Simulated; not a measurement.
**Simulated STM of Pd(111)-(2x2)-Bi, hcp site**

What would an STM show on Pd(111)-(2x2)-Bi, hcp site at several biases?

Main program and level: unnamed code; plane-wave DFT, PBE, built-in PAW, in the first sound run; inputs show where later runs differ.

Most raw output is cut from this account.

## Step 1: The starting structure

The cell holds 17 atoms: 16 Pd and 1 Bi. Cell: a = 5.501 Å, b = 5.501 Å, c = 26.196 Å, α = 90.0°, β = 90.0°, γ = 60.0°. Vacuum lies along c.

## Step 2: Relaxation

The structure is relaxed first, because levels and dipoles at a surface follow the positions of the outer atoms.

The input, input.yaml:

```yaml
crystal:
  lattice:
    - [5.5012907576, 0.0, 0.0]
    - [2.7506453788, 4.7642575497, 0.0]
    - [0.0, 0.0, 26.1962055208]
  atoms:
    - { symbol: Pd, position: [0.0, 0.0, 0.3244744737] }
    - { symbol: Pd, position: [0.0, 0.5, 0.3244744737] }
    - { symbol: Pd, position: [0.5, 0.0, 0.3244744737] }
    - { symbol: Pd, position: [0.5, 0.5, 0.3244744737] }
    - { symbol: Pd, position: [0.16666667, 0.16666667, 0.4102079799] }
    - { symbol: Pd, position: [0.16666667, 0.66666667, 0.4102079799] }
    - { symbol: Pd, position: [0.66666667, 0.16666667, 0.4102079799] }
    - { symbol: Pd, position: [0.66666667, 0.66666667, 0.4102079799] }
    - { symbol: Pd, position: [0.33333333, 0.33333333, 0.495941486] }
    - { symbol: Pd, position: [0.33333333, 0.83333333, 0.495941486] }
    - { symbol: Pd, position: [0.83333333, 0.33333333, 0.495941486] }
    - { symbol: Pd, position: [0.83333333, 0.83333333, 0.495941486] }
    - { symbol: Pd, position: [0.0, 0.0, 0.5816749922] }
    - { symbol: Pd, position: [0.0, 0.5, 0.5816749922] }
    - { symbol: Pd, position: [0.5, 0.0, 0.5816749922] }
    - { symbol: Pd, position: [0.5, 0.5, 0.5816749922] }
    - { symbol: Bi, position: [0.3333333333, 0.3333333333, 0.6755255263] }
kpoints:
  mp_grid: { grid: [6, 6, 1] }
hamiltonian:
  xc: pbe
scf:
  occupations: { method: fermi_dirac, width: 0.1 }
  convergence: { dr2_threshold: 1.0e-08 }
efield:
  axis: 3
  dipole_correction: true
  ramp_position: 0.97
  ramp_width: 0.06
relax:
  f_tol: 0.015
  max_steps: 90
  constraints: [{ sites: [0, 1, 2, 3, 4, 5, 6, 7] }]
output:
  write_potential: true
  write_density: true
  volumetric_format: npy
```

Run with:

```bash
> dft run input.yaml --threads 4 --pin off --max-ram 12288MiB --backend cpu --events-out ev --progress --plain --runs-dir out
```

Wall time 81 s (4 threads of AMD EPYC 9R14 (Zen 4), shared host); peak memory 2.8 GiB.

Step by step:

| step | energy less that of the first step (eV) | largest force component (eV/Å) |
| --- | --- | --- |
| 1 | 0.0000 | 2.5830 |
| 2 | -0.5838 | 0.9992 |
| 3 | -0.6253 | 1.1576 |
| 4 | -0.6693 | 0.1926 |
| 5 | -0.6716 | 0.0053 |

Forces are held to the 6 operations that the run works with; a distortion that breaks them can't arise in this run.

The atoms that moved most (Å):

| atom | dx | dy | dz | length |
| --- | --- | --- | --- | --- |
| Bi17 | 0.000 | 0.000 | -0.237 | 0.237 |
| Pd13 | 0.000 | 0.000 | 0.167 | 0.167 |
| Pd15 | 0.000 | -0.033 | 0.139 | 0.143 |
| Pd14 | -0.029 | 0.017 | 0.139 | 0.143 |
| Pd16 | 0.029 | 0.017 | 0.139 | 0.143 |
| Pd12 | 0.004 | 0.002 | 0.067 | 0.067 |
| Pd11 | 0.000 | -0.004 | 0.067 | 0.067 |
| Pd10 | -0.004 | 0.002 | 0.067 | 0.067 |

Numbers from this step:

```
energy at zero smearing        : -123959.1988 eV
work function, upper face      : 3.833 eV
work function, lower face      : 5.227 eV
dipole along the normal        : 0.2019 e·Å
step between the vacuum levels : -1.394 eV
```

The relaxation took 5 steps and lowered the energy by 0.67 eV; the largest force on the free atoms ends at 0.0053 eV/Å.

The work function of the upper face is 3.83 eV.

## Step 3: Images and spectra

This step: plane-wave DFT, PBE, built-in PAW; Tersoff-Hamann images.

In the Tersoff-Hamann model the current follows the density of the states between the Fermi level and the bias, at the tip's place. That density is a faint tail, so the mesh is dense, empty bands are added and converged tightly, and narrow windows give the spectrum.

The input, input.yaml:

```yaml
crystal:
  lattice:
    - [5.5012907576, 0.0, 0.0]
    - [2.7506453788, 4.7642575497, 0.0]
    - [0.0, 0.0, 26.1962055208]
  atoms:
    - { symbol: Pd, position: [0.0, 0.0, 0.3244744737] }
    - { symbol: Pd, position: [0.0, 0.5, 0.3244744737] }
    - { symbol: Pd, position: [0.5, 0.0, 0.3244744737] }
    - { symbol: Pd, position: [0.5, 0.5, 0.3244744737] }
    - { symbol: Pd, position: [0.1666666667, 0.1666666667, 0.4102079799] }
    - { symbol: Pd, position: [0.1666666667, 0.6666666667, 0.4102079799] }
    - { symbol: Pd, position: [0.6666666667, 0.1666666667, 0.4102079799] }
    - { symbol: Pd, position: [0.6666666667, 0.6666666667, 0.4102079799] }
    - { symbol: Pd, position: [0.3333333333, 0.3333333333, 0.4979779608] }
    - { symbol: Pd, position: [0.3324026643, 0.8337986679, 0.4985030434] }
    - { symbol: Pd, position: [0.8337986679, 0.3324026643, 0.4985030434] }
    - { symbol: Pd, position: [0.8337986679, 0.8337986679, 0.4985030434] }
    - { symbol: Pd, position: [0.0, 0.0, 0.5880391094] }
    - { symbol: Pd, position: [-0.0070039067, 0.5035019534, 0.5869914906] }
    - { symbol: Pd, position: [0.5035019534, -0.0070039067, 0.5869914906] }
    - { symbol: Pd, position: [0.5035019534, 0.5035019534, 0.5869914906] }
    - { symbol: Bi, position: [0.3333333333, 0.3333333333, 0.666483631] }
kpoints:
  mp_grid: { grid: [12, 12, 1] }
hamiltonian:
  xc: pbe
scf:
  occupations: { method: fermi_dirac, width: 0.05 }
  convergence: { dr2_threshold: 1.0e-09 }
  n_extra_bands: 33
efield:
  axis: 3
  dipole_correction: true
  ramp_position: 0.97
  ramp_width: 0.06
output:
  band_densities:
    - { e_range: [-0.05, 0] }
    - { e_range: [-0.4, 0] }
    - { e_range: [-1.2, 0] }
    - { e_range: [0, 0.05] }
    - { e_range: [0, 0.4] }
    - { e_range: [0, 1.2] }
    - { e_range: [-2.0, -1.8] }
    - { e_range: [-1.8, -1.6] }
    - { e_range: [-1.6, -1.4] }
    - { e_range: [-1.4, -1.2] }
    - { e_range: [-1.2, -1.0] }
    - { e_range: [-1.0, -0.8] }
    - { e_range: [-0.8, -0.6] }
    - { e_range: [-0.6, -0.4] }
    - { e_range: [-0.4, -0.2] }
    - { e_range: [-0.2, 0.0] }
    - { e_range: [0.0, 0.2] }
    - { e_range: [0.2, 0.4] }
    - { e_range: [0.4, 0.6] }
    - { e_range: [0.6, 0.8] }
    - { e_range: [0.8, 1.0] }
    - { e_range: [1.0, 1.2] }
    - { e_range: [1.2, 1.4] }
    - { e_range: [1.4, 1.6] }
    - { e_range: [1.6, 1.8] }
    - { e_range: [1.8, 2.0] }
  band_residual_tolerance: 0.0001
  dos: { projected: true, e_range: [-5, 4] }
  write_potential: true
  write_density: true
  volumetric_format: npy
```

The job ended after 72 s (4 threads; peak memory 4.1 GiB; 4.7 min of CPU time).

Numbers from this step:

```
energy at zero smearing        : -123959.1200 eV
work function, upper face      : 3.838 eV
work function, lower face      : 5.253 eV
dipole along the normal        : 0.2050 e·Å
decay constant at -0.05 V      : 1.160 Å⁻¹
decay constant at -0.4 V       : 1.109 Å⁻¹
decay constant at -1.2 V       : 1.147 Å⁻¹
decay constant at +0.05 V      : 1.120 Å⁻¹
decay constant at +0.4 V       : 1.006 Å⁻¹
decay constant at +1.2 V       : 0.9758 Å⁻¹
step between the vacuum levels : -1.415 eV
```

Tip height over the top atom over a1 and a2. Constant current at the density 5.245e-06 e/Å^3, sample bias +0.4 V.

Ten even steps from '0' (4.34 Å) to '9' (4.70 Å):
```
00001223334433322100
00001112222222221110
11111111111111111111
22222211111000111112
33333322110000001122
34444433211000001123
45555554321000000123
45667665432100000123
56777777654210000124
56788888765421101124
56789999876532111123
46789999987643211123
45789999998754321123
35678999998765321112
34567899998765432112
23457789998775432111
12345678888765432100
01234567777765432100
00123455666655432100
00012334455544332100
```
Columns: a1 from 0 to 0.95; rows upwards: a2 from 0 to 0.95.

Tip height over the top atom over a1 and a2. Constant current at the density 4.654e-04 e/Å^3, sample bias +1.2 V.

Values in Å, 12 rows by 16 columns, each cell a mean:
```
2.50 2.50 2.55 2.62 2.71 2.79 2.86 2.90 2.93 2.92 2.90 2.85 2.78 2.69 2.61 2.54
2.66 2.66 2.66 2.66 2.67 2.67 2.69 2.70 2.72 2.72 2.72 2.70 2.68 2.66 2.65 2.65
2.83 2.86 2.86 2.85 2.80 2.75 2.68 2.62 2.56 2.52 2.51 2.53 2.58 2.64 2.71 2.77
2.98 3.03 3.06 3.06 3.02 2.97 2.88 2.77 2.62 2.49 2.40 2.39 2.50 2.64 2.77 2.88
3.06 3.13 3.17 3.19 3.18 3.14 3.07 2.97 2.82 2.67 2.52 2.43 2.49 2.64 2.80 2.94
3.10 3.18 3.24 3.28 3.28 3.26 3.22 3.14 3.02 2.88 2.72 2.57 2.53 2.64 2.80 2.95
3.08 3.19 3.27 3.32 3.35 3.34 3.32 3.27 3.17 3.06 2.92 2.76 2.63 2.65 2.77 2.92
3.02 3.15 3.24 3.31 3.36 3.37 3.36 3.33 3.26 3.16 3.04 2.90 2.73 2.66 2.72 2.85
2.92 3.06 3.17 3.26 3.33 3.35 3.36 3.34 3.29 3.22 3.12 2.99 2.82 2.69 2.66 2.75
2.75 2.90 3.04 3.15 3.24 3.29 3.31 3.31 3.28 3.23 3.15 3.04 2.88 2.73 2.61 2.61
2.57 2.71 2.86 2.99 3.11 3.17 3.22 3.23 3.22 3.18 3.12 3.03 2.88 2.74 2.59 2.51
2.45 2.53 2.66 2.80 2.93 3.01 3.07 3.11 3.11 3.09 3.05 2.97 2.85 2.73 2.59 2.48
```
Columns: a1 from 0 to 0.95; rows upwards: a2 from 0 to 0.95.

Tip height over the top atom over a1 and a2. Constant current at the density 1.829e-06 e/Å^3, sample bias -0.4 V.

Ten even steps from '_' (4.17 Å) to '@' (4.78 Å):
```
::::::::::----================----::::::
::::::::::::::------------------::::::::
::----::::::::::::::::::::::::::::::::::
------------::::::..............::::::--
============----::....________....::----
==++++++++++====--::..__________..::--==
++++********++++==--::..________..::--==
++**##########**++==--::..______..::--==
++**##%%%%%%%%##**++==--::..____..::--==
**####%%%%@@%%%%####**==--::......::--==
++##%%%%@@@@@@@@%%%%##++==--::....::--==
++**##%%@@@@@@@@@@%%##**++==--::::::--==
++**##%%@@@@@@@@@@@@%%##**++==--::::--==
==++##%%%%@@@@@@@@@@%%%%##++==--::::::--
==++**##%%@@@@@@@@@@@@%%##**++==--::::--
--==++**##%%%%@@@@@@%%%%##**++==--::::::
::--==++**##%%%%%%%%%%%%##**++==--::::::
::----==++**######%%######**++==----::::
::::----==++++****####****++++==----::::
::::::::--====++++++**++++++====--::::::
```
Columns: a1 from 0 to 0.95; rows upwards: a2 from 0 to 0.95.

Tip height over the top atom over a1 and a2. Constant current at the density 4.805e-06 e/Å^3, sample bias -1.2 V.

Values in Å, 12 rows by 16 columns, each cell a mean:
```
4.26 4.27 4.28 4.31 4.34 4.38 4.41 4.43 4.45 4.45 4.43 4.41 4.37 4.33 4.30 4.28
4.32 4.32 4.32 4.32 4.32 4.32 4.33 4.33 4.34 4.34 4.33 4.33 4.32 4.32 4.32 4.32
4.40 4.41 4.42 4.41 4.38 4.36 4.32 4.29 4.27 4.25 4.25 4.26 4.28 4.30 4.34 4.37
4.48 4.52 4.53 4.53 4.51 4.47 4.42 4.36 4.29 4.24 4.21 4.21 4.25 4.30 4.36 4.42
4.53 4.58 4.62 4.63 4.62 4.59 4.54 4.48 4.39 4.31 4.25 4.22 4.24 4.30 4.37 4.45
4.56 4.62 4.67 4.70 4.71 4.69 4.65 4.59 4.50 4.42 4.34 4.27 4.26 4.30 4.38 4.46
4.55 4.63 4.69 4.74 4.76 4.76 4.74 4.69 4.62 4.53 4.44 4.36 4.30 4.31 4.36 4.44
4.51 4.60 4.67 4.73 4.77 4.78 4.77 4.74 4.68 4.61 4.52 4.43 4.35 4.32 4.34 4.41
4.45 4.54 4.62 4.69 4.74 4.77 4.77 4.76 4.71 4.65 4.58 4.49 4.39 4.33 4.32 4.36
4.36 4.44 4.52 4.60 4.67 4.71 4.73 4.73 4.70 4.66 4.60 4.52 4.42 4.35 4.30 4.30
4.29 4.35 4.42 4.49 4.57 4.62 4.65 4.66 4.65 4.62 4.58 4.51 4.43 4.36 4.30 4.27
4.25 4.28 4.32 4.38 4.45 4.50 4.54 4.57 4.57 4.56 4.52 4.48 4.41 4.35 4.30 4.26
```
Columns: a1 from 0 to 0.95; rows upwards: a2 from 0 to 0.95.

Density over a1 and a2. Constant height 4.5 Å over the top atom, sample bias -0.4 V.

Ten even steps from '_' (0.97 × 1e-6 e/Å³) to '@' (3.65 × 1e-6 e/Å³):
```
____..........::::::::::::::::..........
........................................
........................................
................__________________......
::::::::::::......________________......
::----------::::....______________....::
----========----::....____________....::
--==++++++++++==--::....__________....::
--==++********++==--::....________....::
--++**####%%####**++--::....______....::
--++**##%%%%%%%%##**++--::....____....::
--==**##%%@@@@@@%%##**==--::....__....::
--==++##%%@@@@@@@@%%##++==--::........::
::--++**##%%@@@@@@%%##**++--::..........
::--==++**%%%%@@@@%%%%**++==--::........
..::--==++**##%%%%%%##**++==--::........
....::--==++**########**++==--::........
......::--==++++******++++==--::........
__......::----====++++====----::......__
____......::::--------------::::......__
```
Columns: a1 from 0 to 0.95; rows upwards: a2 from 0 to 0.95.

Local density of states 4 A over the top atom against energy, zero at the Fermi level; values in e/(Å³ eV):

| energy (eV) | mean over the cell | over Bi (atom 17) | over Pd (atom 13) |
| --- | --- | --- | --- |
| -1.90 | 8.3e-6 | 2.3e-5 | 3.2e-6 |
| -1.70 | 4.6e-6 | 1.3e-5 | 1.5e-6 |
| -1.50 | 5.6e-6 | 1.4e-5 | 2.5e-6 |
| -1.30 | 7.0e-6 | 1.6e-5 | 4.0e-6 |
| -1.10 | 1.2e-5 | 2.8e-5 | 5.4e-6 |
| -0.90 | 1.5e-5 | 3.6e-5 | 7.0e-6 |
| -0.70 | 1.1e-5 | 2.8e-5 | 4.1e-6 |
| -0.50 | 1.1e-5 | 2.2e-5 | 6.5e-6 |
| -0.30 | 1.1e-5 | 2.7e-5 | 5.4e-6 |
| -0.10 | 1.7e-5 | 3.6e-5 | 1.1e-5 |
| -0.03 | 1.5e-5 | 2.7e-5 | 1.2e-5 |
| 0.03 | 2.3e-5 | 4.4e-5 | 1.7e-5 |
| 0.10 | 2.6e-5 | 4.8e-5 | 1.6e-5 |
| 0.30 | 4.7e-5 | 7.9e-5 | 3.4e-5 |
| 0.50 | 7.0e-5 | 1.4e-4 | 4.2e-5 |
| 0.70 | 6.4e-5 | 1.0e-4 | 4.3e-5 |
| 0.90 | 4.7e-5 | 7.4e-5 | 3.1e-5 |
| 1.10 | 8.0e-5 | 1.6e-4 | 4.6e-5 |
| 1.30 | 5.7e-5 | 1.5e-4 | 1.9e-5 |
| 1.50 | 9.6e-5 | 1.6e-4 | 6.4e-5 |
| 1.70 | 8.6e-5 | 1.5e-4 | 6.1e-5 |
| 1.90 | 1.1e-4 | 2.3e-4 | 4.6e-5 |

States from -0.4 to 0 eV. Table of planar mean of the window's density by height over the top atom:

| height over the top atom (Å) | planar mean of the window's density (e/Å³) |
| --- | --- |
| 1.50 | 0.00113 |
| 1.75 | 7.1e-4 |
| 2.00 | 4.3e-4 |
| 2.25 | 2.5e-4 |
| 2.50 | 1.5e-4 |
| 2.75 | 8.7e-5 |
| 3.00 | 5.0e-5 |
| 3.25 | 2.9e-5 |
| 3.50 | 1.7e-5 |
| 3.75 | 9.7e-6 |
| 4.00 | 5.6e-6 |
| 4.25 | 3.2e-6 |
| 4.50 | 1.8e-6 |
| 4.75 | 1.0e-6 |
| 5.00 | 6.0e-7 |
| 5.25 | 3.4e-7 |
| 5.50 | 2.0e-7 |
| 5.75 | 1.1e-7 |
| 6.00 | 6.6e-8 |
| 6.25 | 3.8e-8 |
| 6.50 | 2.2e-8 |
| 6.75 | 1.3e-8 |
| 7.00 | 7.3e-9 |

Projected DOS per atom over height of the atomic layer and energy from the Fermi level. Layers: Pd4 Pd4 Pd4 Pd4 Bi from below.

Ten even steps from '_' (0.01 states/eV) to '@' (2.82 states/eV), each cell a mean:
```
__________
__________
__________
__________
__________
________..
________..
______..**
______..++
++**++----
@@%%##==::
%%++****::
%%++####::
##==**##::
%%++++##::
@@%%%%%%::
##%%##%%--
====**##--
==++++++..
++##++**..
==%%%%**..
..====--..
```
Columns: height of the atomic layer (Å) from 8.5 to 17.5 (not evenly spaced); rows upwards: energy from the Fermi level (eV) from -4.97 to 3.92.

Band density in the ca plane at fractional y = 0.332, with atoms of Pd and Bi within 0.2 Å of it.

Values in Å⁻³, 8 rows by 16 columns, each cell a mean:
```
0.001 0.000 0.002 0.002 0.033 0.013 0.001 0.001 0.000 0.000 0.000 0.000 0.000 0.000 0.000 0.000
0.001 0.000 0.001 0.003 0.045 0.021 0.001 0.000 0.000 0.000 0.000 0.000 0.000 0.000 0.000 0.000
0.004 0.001 0.009 0.001 0.009 0.003 0.003 0.004 0.001 0.001 0.000 0.000 0.000 0.000 0.000 0.000
0.008 0.002 0.015 0.001 0.003 0.001 0.004 0.005 0.001 0.001 0.001 0.000 0.000 0.000 0.000 0.000
0.001 0.000 0.003 0.003 0.035 0.014 0.001 0.001 0.001 0.001 0.001 0.000 0.000 0.000 0.000 0.000
0.000 0.000 0.001 0.005 0.051 0.025 0.001 0.001 0.001 0.001 0.001 0.000 0.000 0.000 0.000 0.000
0.005 0.001 0.011 0.001 0.009 0.003 0.003 0.003 0.001 0.001 0.001 0.000 0.000 0.000 0.000 0.000
0.008 0.002 0.013 0.001 0.003 0.001 0.004 0.006 0.001 0.001 0.000 0.000 0.000 0.000 0.000 0.000
```
Columns run along c (16.0 Å, from fractional 0.32 to 0.93 of the cell), rows up along a (5.5 Å). Atoms in or near the plane, at fractional coordinates: Pd at (0.50, 0.33), Pd at (0.50, 0.83), Bi at (0.67, 0.33).

Band density in the ca plane at fractional y = 0.332, with atoms of Pd and Bi within 0.2 Å of it.

Values in Å⁻³, 8 rows by 16 columns, each cell a mean:
```
0.02 0.01 0.02 0.02 0.30 0.14 0.01 0.01 0.00 0.00 0.00 0.00 0.00 0.00 0.00 0.00
0.01 0.00 0.01 0.03 0.45 0.23 0.01 0.00 0.00 0.00 0.00 0.00 0.00 0.00 0.00 0.00
0.05 0.02 0.07 0.01 0.08 0.03 0.02 0.03 0.00 0.00 0.00 0.00 0.00 0.00 0.00 0.00
0.08 0.03 0.10 0.02 0.02 0.01 0.03 0.04 0.01 0.01 0.00 0.00 0.00 0.00 0.00 0.00
0.02 0.01 0.02 0.02 0.30 0.13 0.01 0.01 0.01 0.01 0.01 0.00 0.00 0.00 0.00 0.00
0.01 0.00 0.01 0.03 0.43 0.21 0.00 0.00 0.00 0.01 0.01 0.00 0.00 0.00 0.00 0.00
0.05 0.02 0.07 0.01 0.08 0.03 0.02 0.02 0.01 0.01 0.00 0.00 0.00 0.00 0.00 0.00
0.08 0.03 0.10 0.02 0.02 0.01 0.03 0.04 0.01 0.00 0.00 0.00 0.00 0.00 0.00 0.00
```
Columns run along c (16.0 Å, from fractional 0.32 to 0.93 of the cell), rows up along a (5.5 Å). Atoms in or near the plane, at fractional coordinates: Pd at (0.50, 0.33), Pd at (0.50, 0.83), Bi at (0.67, 0.33).

(Continued in part 2 of 2.)

[Logs are printed without paths, hosts, clocks, repeated set-up lines and the standing remarks that a program may print on its own settings, such as how far it seeks lower states.]

[Hosts, paths, dates, database ids (printed as entryN), source tags and the programs' standing remarks are cut or masked in the printed files.]
